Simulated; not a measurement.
# Dielectric response of SiO2 (110) films, part 2 of 5

Wanted: ε of rutile SiO2 (110) by finite fields on slabs, and the band edges against the vacuum where run.

Plane-wave DFT, PBEsol, built-in PAW.

So far, gap on the k-mesh (eV): step 2 (relaxation, 12 atoms, units 2) 4.23; step 3 (single point on the relaxed film, 12 atoms, units 2) 4.23.

### Step 4. Single point, 12 atoms, units 2, field 0.05 V/Å

A sawtooth potential applies the field, turning back in the middle of the vacuum. With the dipole correction the typed value is the field outside the slab. The induced dipole is small, so the SCF threshold is tight.

The input, input.yaml:

```yaml
crystal:
  lattice:
    - [2.67, 0.0, 0.0]
    - [0.0, 5.91141269, 0.0]
    - [0.0, 0.0, 23.2493344694]
  atoms:
    - { symbol: O, position: [0.0, 0.5, 0.381327777] }
    - { symbol: Si, position: [0.0, 0.0, 0.4466079432] }
    - { symbol: Si, position: [0.5, 0.5, 0.4237230849] }
    - { symbol: O, position: [0.5, 0.8136627629, 0.4316489812] }
    - { symbol: O, position: [0.5, 0.1863372371, 0.4316489812] }
    - { symbol: O, position: [0.0, 0.5, 0.4816596771] }
    - { symbol: O, position: [0.0, 0.0, 0.5183403217] }
    - { symbol: Si, position: [0.0, 0.5, 0.5533920579] }
    - { symbol: Si, position: [0.5, 0.0, 0.5762769165] }
    - { symbol: O, position: [0.5, 0.3136627613, 0.5683510176] }
    - { symbol: O, position: [0.5, 0.6863372387, 0.5683510176] }
    - { symbol: O, position: [0.0, 0.0, 0.618672224] }
kpoints:
  mp_grid: { grid: [10, 6, 1] }
hamiltonian:
  xc: pbesol
scf:
  occupations: { method: fixed }
  convergence: { dr2_threshold: 1.0e-10 }
efield:
  axis: 3
  dipole_correction: true
  ramp_position: 0.97
  ramp_width: 0.06
  amplitude: 0.05
output:
  write_potential: true
  write_density: true
  volumetric_format: npy
```

On the command line:

```bash
dft run input.yaml --threads 4 --pin off --max-ram 16384MiB --backend cpu --events-out ev --progress --plain --runs-dir out
```

Numbers of over 12 decimals in the logs are rounded to 6 here.

The log of the run:

```text
[...]
Crystal: 12 atoms, lattice volume = 366.955 Å³
Basis set: ecut = 420 eV, 7207 PW (Γ)
Bands: 44, of which v1, the nominal top of the filled ones, is band 32 counted from 1 (31 counted from 0)
Symmetry: 4 space group operations
k-points: 24 of 60
[...]
SCF iter   1: F=—  HF=-6993.170000 eV  |F-HF|=—  |Δ(HF+E_count)|=         —  Δρ=9.45e-2  dr2=3.02e1  ethr=3.10e-3  p=0.029 e·Å  D=1.42e-2 V/Å  ΔV_dip=-0.33 eV  dr2_dipole=1.62e-4  V_vac-E_F(+/−)=11.81/11.07 eV  ⟨swp⟩=5.7  Hψ=4837  notcnv=0  defer=231
[...]
SCF iter  12: F=-6983.588639 eV  HF=-6983.588639 eV  |F-HF|=9.82e-11  |Δ(HF+E_count)|=  1.30e-10  Δρ=1.08e-7  dr2=2.17e-11  ethr=1.00e-12  p=0.021 e·Å  D=1.03e-2 V/Å  ΔV_dip=-0.24 eV  dr2_dipole=2.19e-13  V_vac-E_F(+/−)=8.55/7.73 eV  ⟨swp⟩=20.5  Hψ=6874  notcnv=0
SCF 1 converged in 12 iterations: F = -6983.588639 eV  dr2 = 2.17e-11
[...]
SCF converged after 12 iterations
[...]
Free energy (F): -6983.588639 eV
[...]
Internal energy: -6983.588639 eV  (E = F + TS)
E sigma→0 (E₀):  -6983.588639 eV
Fermi energy:    -3.435485 eV
Dipole field:    D = 0.010286 V/Å  (p = 0.020859 e·Å, saw-weighted, corrected)
Work function:   not extracted (applied field tilts the vacuum); planar V_es + V_field profile in the machine report
[...]
--- Band table (eV; the first three rows and the last of 24) ---
  k-point 0: bands = [... 28 lower, -4.7213, -4.5324, -3.6746, -3.4355, 0.7856, 1.5055, 3.2315, 3.6345, ... 8 higher]
  k-point 1: bands = [... 28 lower, -4.7438, -4.5620, -3.8041, -3.5511, 0.9515, 1.5302, 3.3867, 3.7479, ... 8 higher]
  k-point 2: bands = [... 28 lower, -4.8495, -4.6489, -4.0090, -3.8217, 1.2869, 1.5722, 3.7463, 3.9672, ... 8 higher]
  k-point 23: bands = [... 28 lower, -4.4581, -4.4002, -4.0727, -4.0178, 2.5188, 2.5741, 4.2214, 4.2284, ... 8 higher]
```

Elapsed: 15 s, on 4 threads of Arm Neoverse V1, shared host; peak memory 0.89 GiB; 59 s of CPU time.

This step gave:

- gap on the k-mesh: 4.221 eV
- dipole along the normal: 0.02086 e·Å

The dipole is 0.0209 e·Å, and the gap on the mesh 4.221 eV.

### Step 5. Single point, 12 atoms, units 2, field -0.05 V/Å

input.yaml: that of step 4 with these lines changed.

```diff
@@ -30,3 +30,3 @@
   ramp_width: 0.06
-  amplitude: 0.05
+  amplitude: -0.05
 output:
```

The log of the run:

```text
[...]
Crystal: 12 atoms, lattice volume = 366.955 Å³
Basis set: ecut = 420 eV, 7207 PW (Γ)
Bands: 44, of which v1, the nominal top of the filled ones, is band 32 counted from 1 (31 counted from 0)
Symmetry: 4 space group operations
k-points: 24 of 60
[...]
k-point 0: bands = [... 28 lower, -4.7213, -4.5324, -3.6746, -3.4355, 0.7856, 1.5055, 3.2315, 3.6345, ... 8 higher]
  k-point 1: bands = [... 28 lower, -4.7438, -4.5620, -3.8041, -3.5511, 0.9515, 1.5302, 3.3867, 3.7479, ... 8 higher]
  k-point 2: bands = [... 28 lower, -4.8495, -4.6489, -4.0090, -3.8217, 1.2869, 1.5722, 3.7463, 3.9672, ... 8 higher]
  k-point 23: bands = [... 28 lower, -4.4581, -4.4002, -4.0727, -4.0178, 2.5188, 2.5741, 4.2214, 4.2284, ... 8 higher]
[key lines of the parts left out:]
SCF converged after 12 iterations
Free energy (F): -6983.588639 eV
Fermi energy:    -3.435484 eV
Dipole field:    D = -0.010286 V/Å  (p = -0.020859 e·Å, saw-weighted, corrected)
```

Run time: 15 s. Hardware: 4 threads; peak memory 0.89 GiB.

The dipole is -0.0209 e·Å, and the gap on the mesh 4.221 eV.

### Step 6. Response with the atoms held, 12 atoms, units 2

This step: plane-wave DFT, PBEsol, built-in PAW; response to a field along the normal, atoms held.

The two fields give this film's response with the atoms held: the electronic part.

Numbers from this step:

```
equivalent conductor thickness p/(ε₀AE) : 4.783 Å
distance between the outer atoms        : 5.518 Å
thickness                               : 5.911 Å
```

Local field over the applied field, running mean. From the potentials at -0.05 and 0.05 V/Å; running mean over 2.956 Å, taken twice. Local field over applied field against z:

z (Å), local field over applied field and a bar from the least value:
```
      4.0      1.000 ##############################
      4.5      0.999 ##############################
      5.0      0.996 ##############################
      5.5      0.988 ##############################
      6.0      0.969 #############################
      6.5      0.934 ###########################
      7.0      0.879 #########################
      7.5      0.804 ######################
      8.0      0.711 ##################
      8.5      0.610 ##############
      9.0      0.509 ##########
      9.5      0.422 ######
     10.0      0.355 ####
     10.5      0.308 ##
     11.0      0.281 
     11.5      0.269 
     12.0      0.273 
     12.5      0.292 #
     13.0      0.329 ##
     13.5      0.386 #####
     14.0      0.463 ########
     14.5      0.559 ############
     15.0      0.661 ################
     15.5      0.759 ####################
     16.0      0.844 ########################
     16.5      0.909 ##########################
     17.0      0.954 ############################
     17.5      0.980 #############################
     18.0      0.993 ##############################
     18.5      0.998 ##############################
     19.0      0.999 ##############################
```

The induced electron density oscillates, so the rows of the table below give means over windows of 0.5 Å about each position, cut where the curve ends. Its maxima inside the range that stand out by 2 % of the span (Å: e/Å³ per V/Å): 8.28: 0.00241, 9.01: 0.00269, 10.32: 7.1e-4, 11.48: 6.6e-4, 12.35: 5.3e-4, 13.37: 1.0e-3, 14.53: -0.00167. Its minima: 8.72: 0.00167, 9.88: -1.0e-3, 10.90: -5.3e-4, 11.77: -6.6e-4, 12.93: -7.1e-4, 14.24: -0.00269, 14.97: -0.00241.

Electrons, planar mean, per unit field. Induced electron density against z; means over each step:

z (Å), induced electron density (e/Å³ per V/Å) and a bar from the least value:
```
      4.0    0.00000 ###############
      4.5    0.00000 ###############
      5.0    0.00000 ###############
      5.5    0.00001 ###############
      6.0    0.00002 ###############
      6.5    0.00009 ###############
      7.0    0.00029 #################
      7.5    0.00090 #####################
      8.0    0.00197 ############################
      8.5    0.00203 ############################
      9.0    0.00235 ##############################
      9.5    0.00071 ###################
     10.0   -0.00025 #############
     10.5    0.00013 ################
     11.0   -0.00032 #############
     11.5    0.00025 ################
     12.0   -0.00017 ##############
     12.5    0.00033 #################
     13.0   -0.00036 ############
     13.5    0.00040 #################
     14.0   -0.00200 ##
     14.5   -0.00200 ##
     15.0   -0.00224 
     15.5   -0.00141 #####
     16.0   -0.00053 ###########
     16.5   -0.00016 ##############
     17.0   -0.00004 ##############
     17.5   -0.00001 ###############
     18.0    0.00000 ###############
     18.5    0.00000 ###############
     19.0    0.00000 ###############
```

By hand: between -0.05 and 0.05 V/Å the dipole changes by 0.04172 e·Å, a slope of 0.4172 e·Å²/V. A perfect conductor of thickness t has p = ε₀AEt, so t = 180.95 × 0.4172 / 15.783 = 4.78 Å (e/ε₀ = 180.95 V·Å, A in Å²).

The induced dipole is that of a conductor 4.78 Å thick.

### Step 7. Field on, atoms free, 12 atoms, field 0.05 V/Å

This step: plane-wave DFT, PBEsol, built-in PAW.

Now the atoms may follow the field. A weak field makes forces of meV/Å to tens of meV/Å, so the force tolerance is set well below the usual one.

input.yaml: that of step 5 with these lines changed.

```diff
@@ -30,3 +30,6 @@
   ramp_width: 0.06
-  amplitude: -0.05
+  amplitude: 0.05
+relax:
+  f_tol: 0.0006
+  max_steps: 70
 output:
```

The log of the run:

```text
[...]
Crystal: 12 atoms, lattice volume = 366.955 Å³
Basis set: ecut = 420 eV, 7207 PW (Γ), exchange–correlation on 36×80×320 points (8 copies of the dense FFT grid, shifted against one another)
Bands: 44, of which v1, the nominal top of the filled ones, is band 32 counted from 1 (31 counted from 0)
Symmetry: 4 space group operations
k-points: 24 of 60
[...]
SCF iter   1: F=—  HF=-6993.169661 eV  |F-HF|=—  |Δ(HF+E_count)|=         —  Δρ=9.45e-2  dr2=3.02e1  ethr=3.10e-3  p=0.029 e·Å  D=1.42e-2 V/Å  ΔV_dip=-0.33 eV  dr2_dipole=1.62e-4  V_vac-E_F(+/−)=11.81/11.07 eV  ⟨swp⟩=5.7  Hψ=4837  notcnv=0  defer=231
[...]
SCF iter  12: F=-6983.588709 eV  HF=-6983.588709 eV  |F-HF|=3.64e-11  |Δ(HF+E_count)|=  2.62e-10  Δρ=1.09e-7  dr2=2.19e-11  ethr=1.00e-12  p=0.021 e·Å  D=1.03e-2 V/Å  ΔV_dip=-0.24 eV  dr2_dipole=2.65e-13  V_vac-E_F(+/−)=8.55/7.73 eV  ⟨swp⟩=8.6  Hψ=6330  notcnv=0
SCF 1 converged in 12 iterations: F = -6983.588709 eV  dr2 = 2.19e-11
[...]
relax step   1: F+E_penalty+E_count = -6983.58870878 eV  Δ(F+E_penalty+E_count) = +0.000e0 eV  max|allowed force component| = 5.472e-2 eV/Å  Δτ_max = 0.0000 Å  (12 SCF iters, accepted)
[...]
SCF iter   7: F=-6983.588780 eV  HF=-6983.588780 eV  |F-HF|=1.43e-10  |Δ(HF+E_count)|=  1.62e-10  Δρ=1.05e-7  dr2=1.59e-11  ethr=1.00e-12  p=0.023 e·Å  D=1.12e-2 V/Å  ΔV_dip=-0.26 eV  dr2_dipole=5.75e-13  V_vac-E_F(+/−)=8.54/7.74 eV  ⟨swp⟩=8.0  Hψ=6154  notcnv=0
SCF 2 converged in 7 iterations: F = -6983.588780 eV  dr2 = 1.59e-11
relax step   2: F+E_penalty+E_count = -6983.58878015 eV  Δ(F+E_penalty+E_count) = -7.137e-5 eV  max|allowed force component| = 3.269e-2 eV/Å  Δτ_max = 0.0005 Å  (7 SCF iters, accepted)
SCF iter   1: F=—  HF=-6983.588890 eV  |F-HF|=—  |Δ(HF+E_count)|=         —  Δρ=4.79e-5  dr2=4.66e-5  ethr=4.38e-7  p=0.023 e·Å  D=1.12e-2 V/Å  ΔV_dip=-0.26 eV  dr2_dipole=1.46e-5  V_vac-E_F(+/−)=8.54/7.74 eV  ⟨swp⟩=2.4  Hψ=2084  notcnv=0  defer=240
[...]
SCF iter   7: F=-6983.588815 eV  HF=-6983.588815 eV  |F-HF|=6.09e-11  |Δ(HF+E_count)|=  3.78e-10  Δρ=1.15e-7  dr2=2.83e-11  ethr=1.00e-12  p=0.025 e·Å  D=1.24e-2 V/Å  ΔV_dip=-0.29 eV  dr2_dipole=2.50e-12  V_vac-E_F(+/−)=8.53/7.75 eV  ⟨swp⟩=8.8  Hψ=6400  notcnv=0
SCF 3 converged in 7 iterations: F = -6983.588815 eV  dr2 = 2.83e-11
relax step   3: F+E_penalty+E_count = -6983.58881482 eV  Δ(F+E_penalty+E_count) = -3.468e-5 eV  max|allowed force component| = 2.464e-3 eV/Å  Δτ_max = 0.0005 Å  (7 SCF iters, accepted)
SCF iter   1: F=—  HF=-6983.588873 eV  |F-HF|=—  |Δ(HF+E_count)|=         —  Δρ=6.28e-6  dr2=1.77e-7  ethr=1.01e-8  p=0.025 e·Å  D=1.24e-2 V/Å  ΔV_dip=-0.29 eV  dr2_dipole=2.33e-10  V_vac-E_F(+/−)=8.53/7.75 eV  ⟨swp⟩=2.1  Hψ=2034  notcnv=0  defer=236
[...]
SCF iter   5: F=-6983.588815 eV  HF=-6983.588815 eV  |F-HF|=3.91e-11  |Δ(HF+E_count)|=  2.73e-11  Δρ=9.09e-8  dr2=1.60e-11  ethr=1.00e-12  p=0.025 e·Å  D=1.24e-2 V/Å  ΔV_dip=-0.29 eV  dr2_dipole=6.01e-13  V_vac-E_F(+/−)=8.53/7.75 eV  ⟨swp⟩=8.9  Hψ=6486  notcnv=0
SCF 4 converged in 5 iterations: F = -6983.588815 eV  dr2 = 1.60e-11
relax step   4: F+E_penalty+E_count = -6983.58881512 eV  Δ(F+E_penalty+E_count) = -2.941e-7 eV  max|allowed force component| = 5.107e-4 eV/Å  Δτ_max = 0.0001 Å  (5 SCF iters, accepted)
NSCF: frozen V_eff on 24 k-points
[...]
SCF converged after 5 iterations
[...]
Free energy (F): -6983.588815 eV
[...]
Internal energy: -6983.588815 eV  (E = F + TS)
E sigma→0 (E₀):  -6983.588815 eV
Fermi energy:    -3.438553 eV
Dipole field:    D = 0.012387 V/Å  (p = 0.025120 e·Å, saw-weighted, corrected)
Work function:   not extracted (applied field tilts the vacuum); planar V_es + V_field profile in the machine report
[...]
--- Forces (eV/Å), atoms counted from 1 ---
  atom   1  O      0.00000000    -0.00000000    -0.00007558
  atom   2  Si     0.00000000     0.00000000     0.00013799
  atom   3  Si     0.00000000    -0.00000000    -0.00011049
  atom   4  O      0.00000000    -0.00037389     0.00027715
  atom   5  O      0.00000000     0.00037389     0.00027715
  atom   6  O      0.00000000    -0.00000000    -0.00036045
  atom   7  O      0.00000000    -0.00000000    -0.00051069
  atom   8  Si     0.00000000     0.00000000     0.00002110
  atom   9  Si     0.00000000    -0.00000000    -0.00013287
  atom  10  O      0.00000000     0.00035560     0.00027905
  atom  11  O      0.00000000    -0.00035560     0.00027905
  atom  12  O      0.00000000    -0.00000000    -0.00008176
  max |Σ_I F_I| component: 3.50e-7 eV/Å
--- Band table (eV; the first three rows and the last of 24) ---
  k-point 0: bands = [... 28 lower, -4.7249, -4.5321, -3.6722, -3.4386, 0.7865, 1.5048, 3.2323, 3.6340, ... 8 higher]
  k-point 1: bands = [... 28 lower, -4.7469, -4.5621, -3.8017, -3.5541, 0.9527, 1.5294, 3.3875, 3.7474, ... 8 higher]
  k-point 2: bands = [... 28 lower, -4.8534, -4.6504, -4.0057, -3.8259, 1.2892, 1.5704, 3.7476, 3.9664, ... 8 higher]
  k-point 23: bands = [... 28 lower, -4.4408, -4.4154, -4.0543, -4.0386, 2.5401, 2.5536, 4.2213, 4.2284, ... 8 higher]
--- Relaxed structure (4 steps of the walk, 4 accepted, 0 SCFs on fresh bases) ---
  F+E_penalty+E_count = -6983.58881512 eV   max|allowed force component| = 5.107e-4 eV/Å
  atoms:
    - { symbol: O, position: [0.0, 0.500000, 0.381321] }
    - { symbol: Si, position: [0.0, 0, 0.446634] }
    - { symbol: Si, position: [0.5, 0.500000, 0.423761] }
    - { symbol: O, position: [0.5, 0.813669, 0.431624] }
    - { symbol: O, position: [0.5, 0.186331, 0.431624] }
    - { symbol: O, position: [0.0, 0.500000, 0.481647] }
    - { symbol: O, position: [0.0, 0, 0.518333] }
    - { symbol: Si, position: [0.0, 0.500000, 0.553415] }
    - { symbol: Si, position: [0.5, 0, 0.576320] }
    - { symbol: O, position: [0.5, 0.313659, 0.568327] }
    - { symbol: O, position: [0.5, 0.686341, 0.568327] }
    - { symbol: O, position: [0.0, 0, 0.618669] }
```

It took 33 s on 4 threads; peak memory 0.81 GiB; 2.1 min of CPU time.

No atom moved by 0.005 Å in the relaxation.

Numbers from this step:

```yaml
gap_on_the_k_mesh: 4.225 eV
dipole_along_the_normal: 0.02512 e·Å
```

The relaxation took 4 steps and lowered the energy by 1.1e-4 eV; the largest force on the free atoms ends at 5.1e-4 eV/Å.

The dipole is 0.0251 e·Å, and the gap on the mesh 4.225 eV.

### Step 8. Field on, atoms free, 12 atoms, field -0.05 V/Å

The opposite sign, again from the field-free geometry; the difference of the two cancels what relaxes without a field.

input.yaml: that of step 7 with these lines changed.

```diff
@@ -30,3 +30,3 @@
   ramp_width: 0.06
-  amplitude: 0.05
+  amplitude: -0.05
 relax:
```

The log of the run:

```text
[...]
Crystal: 12 atoms, lattice volume = 366.955 Å³
Basis set: ecut = 420 eV, 7207 PW (Γ), exchange–correlation on 36×80×320 points (8 copies of the dense FFT grid, shifted against one another)
Bands: 44, of which v1, the nominal top of the filled ones, is band 32 counted from 1 (31 counted from 0)
Symmetry: 4 space group operations
k-points: 24 of 60
[...]
- { symbol: O, position: [0.5, 0.813659, 0.431673] }
    - { symbol: O, position: [0.5, 0.186341, 0.431673] }
    - { symbol: O, position: [0.0, 0.500000, 0.481668] }
    - { symbol: O, position: [0.0, 0, 0.518353] }
    - { symbol: Si, position: [0.0, 0.500000, 0.553366] }
    - { symbol: Si, position: [0.5, 0, 0.576239] }
    - { symbol: O, position: [0.5, 0.313668, 0.568375] }
    - { symbol: O, position: [0.5, 0.686332, 0.568375] }
    - { symbol: O, position: [0.0, 0, 0.618680] }
[key lines of the parts left out:]
SCF converged after 5 iterations
Free energy (F): -6983.588815 eV
Fermi energy:    -3.438544 eV
Dipole field:    D = -0.012384 V/Å  (p = -0.025113 e·Å, saw-weighted, corrected)
```

Elapsed: 44 s, on 4 threads; peak memory 0.81 GiB.

No atom moved by 0.005 Å in the relaxation.

The relaxation took 5 steps and lowered the energy by 1.1e-4 eV; the largest force on the free atoms ends at 4.7e-4 eV/Å.

The dipole is -0.0251 e·Å, and the gap on the mesh 4.225 eV.

### Step 9. Response with the atoms relaxed, 12 atoms, units 2

This step: plane-wave DFT, PBEsol, built-in PAW; response to a field along the normal, atoms relaxed.

The two relaxed runs give the static response.

This step gave:

```
equivalent conductor thickness p/(ε₀AE) : 5.759 Å
```

Local field over the applied field, running mean. From the potentials at -0.05 and 0.05 V/Å; running mean over 2.956 Å, taken twice. The local field over applied field by z:

```csv
z (Å),local field over applied field
3.92,1.000
4.36,0.999
4.80,0.998
5.23,0.993
5.52,0.987
5.96,0.972
6.39,0.949
6.83,0.903
7.27,0.834
7.70,0.743
8.14,0.632
8.57,0.518
8.86,0.441
9.30,0.329
9.74,0.241
10.17,0.176
10.61,0.133
11.04,0.115
11.48,0.104
11.77,0.104
12.21,0.115
12.64,0.133
13.08,0.175
13.51,0.241
13.95,0.329
14.39,0.441
14.68,0.517
15.11,0.632
15.55,0.743
15.98,0.834
16.42,0.903
16.86,0.949
17.29,0.972
17.73,0.987
18.02,0.993
18.45,0.998
18.89,0.999
19.33,1.000
```

The induced dipole is that of a conductor 5.76 Å thick.

(Part 2 of 5 ends here.)

[Logs are printed without paths, hosts, clocks, repeated set-up lines and the standing remarks that a program may print on its own settings, such as how far it seeks lower states.]

[Hosts, paths, dates, database ids (printed as entryN), source tags and the programs' standing remarks are cut or masked in the printed files.]

[Maps of the electrostatic potential energy from the program leave out the sawtooth potential of an applied field or a dipole correction, so their vacuum need not be flat; planar profiles and work functions include it.]
